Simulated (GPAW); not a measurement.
# Work function of 1T-PtTe2 monolayer at several levels, part 2 of 2

Wanted: work functions and dipole of 1T-PtTe2 monolayer, with the cost of each level. Where a layer proves gapped, the work function hangs on where the smearing puts the Fermi level, and the band edges take its place.

GPAW 26.7.0; GPAW, PAW setups; layer in a repeated cell with vacuum, relaxation of atoms and in-plane cell (the session's first sound run).

So far, upper work function (eV): step 3 (the slab's potential, PBE, GPAW) 4.44; step 5 (OptPBE vdW: xc = "optPBE-vdW", GPAW, PAW setups, GPAW) 4.68; step 6 (self-consistent run: xc = "LDA") 4.71; step 7 (self-consistent run: xc = "vdW-DF2", GPAW, PAW setups, GPAW) 4.84; step 8 (self-consistent run: xc = "RPBE") 4.33.

**9. Real-space grid: mode = "fd"**

A real-space grid is a second complete basis, so it checks the plane-wave result.

run.py reads:

```python
import json
import numpy as np
from ase import Atoms
from gpaw import GPAW

slab = Atoms(
    ['Te', 'Pt', 'Te'],
    positions=[
        [2.00688, 1.15867, 8.00000],
        [-0.00000, -0.00000, 9.38908],
        [0.00000, 2.31734, 10.77817]],
    cell=[[4.01375, 0.0, 0.0], [-2.00688, 3.47601, 0.0], [0.0, 0.0, 18.7782]],
    pbc=[True, True, False])

slab.calc = GPAW(mode='fd', h=0.18, xc='PBE', kpts={'size': (9, 9, 1), 'gamma': True},
                 occupations={'name': 'fermi-dirac', 'width': 0.05}, nbands='160%',
                 convergence={'density': 1e-05}, maxiter=200,
                 poissonsolver={'dipolelayer': 'xy'},
                 symmetry={'tolerance': 1e-3}, txt='slab.txt')
result = {}
energy = slab.get_potential_energy()
fermi = slab.calc.get_fermi_level()
v = slab.calc.get_electrostatic_potential().mean((0, 1)) - fermi
n = slab.calc.get_pseudo_density().mean((0, 1))
L = slab.cell[2, 2]
z = np.arange(len(v)) * L / len(v)
low, high = slab.positions[:, 2].min(), slab.positions[:, 2].max()
below, above = np.interp([low - 5.8, high + 5.8], z, v)
slopes = [np.interp(x, z, np.gradient(v, z)) for x in (low - 5.8, high + 5.8)]
eps = np.array([[slab.calc.get_eigenvalues(k, s) for k in range(len(slab.calc.get_ibz_k_points()))]
                for s in range(slab.calc.get_number_of_spins())]) - fermi
top, bottom = eps[eps < 0].max(), eps[eps > 0].min()
dipole = slab.get_dipole_moment()[2]
print(f'energy {energy:.4f} eV, Fermi level {fermi:.4f} eV, dipole {dipole:.5f} e A')
print(f'potential 5.8 A off the faces, from the Fermi level: lower {below:.4f} eV, upper {above:.4f} eV')
print(f'slope of the potential there: lower {slopes[0]:.5f}, upper {slopes[1]:.5f} eV/A')
print(f'nearest levels on the mesh: {top:.4f} and {bottom:.4f} eV')
print('magnetic moment', round(slab.get_magnetic_moment(), 3))
result.update(energy=energy, fermi=fermi, dipole=dipole, below=below, above=above, slopes=slopes, edges=[top, bottom],
              z=z.tolist(), v=v.tolist(), n=n.tolist(), positions=slab.positions.tolist(),
              forces=slab.get_forces(apply_constraint=False).tolist(), moments=slab.get_magnetic_moments().tolist())
json.dump(result, open('result.json', 'w'))
```

Launch:

```bash
$ OMP_NUM_THREADS=1 OPENBLAS_NUM_THREADS=1 python run.py
```

Elapsed: 83 s, on 1 thread of Arm Neoverse V2, shared host; peak memory 0.51 GiB.

This step gave:

```
dipole along the normal                    : -4.17e-4 e·Å
levels nearest the Fermi level on the mesh : -0.3349, 0.3949 eV from the Fermi level
upper work function                        : 4.441 eV
lower work function                        : 4.436 eV
upper ionisation energy                    : 4.776 eV
```

The highest filled level lies 0.335 eV under the Fermi level, so the ionisation energy from the upper face is 4.441 + 0.335 = 4.776 eV, against 4.773 eV in the base run.

**10. Atomic orbitals: mode = "lcao"**

Atom-centred orbitals end a few angstrom from the surface, which tests how much the density's tail matters.

run.py: that of step 9 with these lines changed.

```diff
@@ -14,4 +14,4 @@
 
-slab.calc = GPAW(mode='fd', h=0.18, xc='PBE', kpts={'size': (9, 9, 1), 'gamma': True},
-                 occupations={'name': 'fermi-dirac', 'width': 0.05}, nbands='160%',
+slab.calc = GPAW(mode='lcao', basis='dzp', h=0.18, xc='PBE', kpts={'size': (9, 9, 1), 'gamma': True},
+                 occupations={'name': 'fermi-dirac', 'width': 0.05}, nbands='120%',
                  convergence={'density': 1e-05}, maxiter=200,
```

It took 35 s on 1 thread; peak memory 0.3 GiB.

Numbers from this step:

```yaml
dipole_along_the_normal: -4.18e-4 e·Å
levels_nearest_the_fermi_level_on_the_mesh: -0.3619, 0.4175 eV from the Fermi level
upper_work_function: 4.289 eV
lower_work_function: 4.284 eV
upper_ionisation_energy: 4.651 eV
```

The highest filled level lies 0.362 eV under the Fermi level, so the ionisation energy from the upper face is 4.289 + 0.362 = 4.651 eV, against 4.773 eV in the base run.

**11. The ladder**

Times are for 1 thread of Arm Neoverse V2, shared host. The series side by side:

```tsv
no.	run	upper ionisation energy (eV)	time	memory (GiB)
1	pw	4.773	25 s	0.21
2	revPBE	4.679	25 s	0.21
3	optPBE vdW	4.996	35 s	0.39
4	LDA	5.026	22 s	0.2
5	vdW DF2	5.145	34 s	0.39
6	RPBE	4.681	27 s	0.21
7	fd	4.776	83 s	0.51
8	lcao	4.651	35 s	0.3
```

**12. Side by side**

Results and costs are gathered.

This step: comparison of work functions, dipole and cost (GPAW 26.7.0).

Ladder, by row:

```tsv
step	code	work function, upper (eV)	work function, lower (eV)	dipole (e Å)	wall time (s)	peak memory (GiB)	threads
pw	GPAW	4.439	4.434	-9.46e-4	24.79	0.21	1
revPBE	GPAW	4.33	4.325	-9.44e-4	25.08	0.21	1
optPBE-vdW	GPAW	4.679	4.674	-9.43e-4	35.15	0.39	1
LDA	GPAW	4.711	4.705	-9.57e-4	22.29	0.2	1
vdW-DF2	GPAW	4.838	4.833	-9.43e-4	33.56	0.39	1
RPBE	GPAW	4.332	4.327	-9.43e-4	26.64	0.21	1
fd	GPAW	4.441	4.436	-4.17e-4	83.44	0.51	1
lcao	GPAW	4.289	4.284	-4.18e-4	35.3	0.3	1
```

**13. Results**

| Property | Result |
| --- | --- |
| work function, upper and lower face (Fermi level placed in the gap by the smearing) | 4.439 and 4.434 eV |
| ionisation energy from the upper face (highest filled level on the mesh) | 4.77 eV |
| electron affinity from the upper face (lowest empty Kohn-Sham level on the mesh) | 4.04 eV |
| dipole along the normal | -9.5e-4 e Å, near the numerical noise |

With plane waves and PBE the ionisation energy from the upper face is 4.77 eV and the Kohn-Sham electron affinity 4.04 eV. The levels nearest the Fermi level on the mesh lie 0.729 eV apart, so the slab is gapped there: the smearing puts the Fermi level inside the gap, and from either face the ionisation energy is the work function plus 0.33 eV. Both are Kohn-Sham levels on the mesh, and semilocal gaps are too small, so the affinity tends to come out too large and the ionisation energy too small. Work functions of a gapped slab move with the place of the Fermi level in the gap; over the runs without a planted fault the highest filled level on the mesh lies 4.65 (lcao) to 5.14 eV (vdW-DF2) under the upper vacuum level. With elements this heavy, spin-orbit coupling can move band edges by tenths of an eV. The small printed dipole stands for a step of 12 meV from the lower to the upper face, and the probes find 5.1 meV; values this small are near the numerical noise of both. The layer's cell and atoms come from the relaxation; spin-orbit coupling and temperature are left out.

[Logs are printed without paths, hosts, clocks, repeated set-up lines and the standing remarks that a program may print on its own settings, such as how far it seeks lower states.]

[Hosts, paths, dates, database ids (printed as entryN), source tags and the programs' standing remarks are cut or masked in the printed files.]
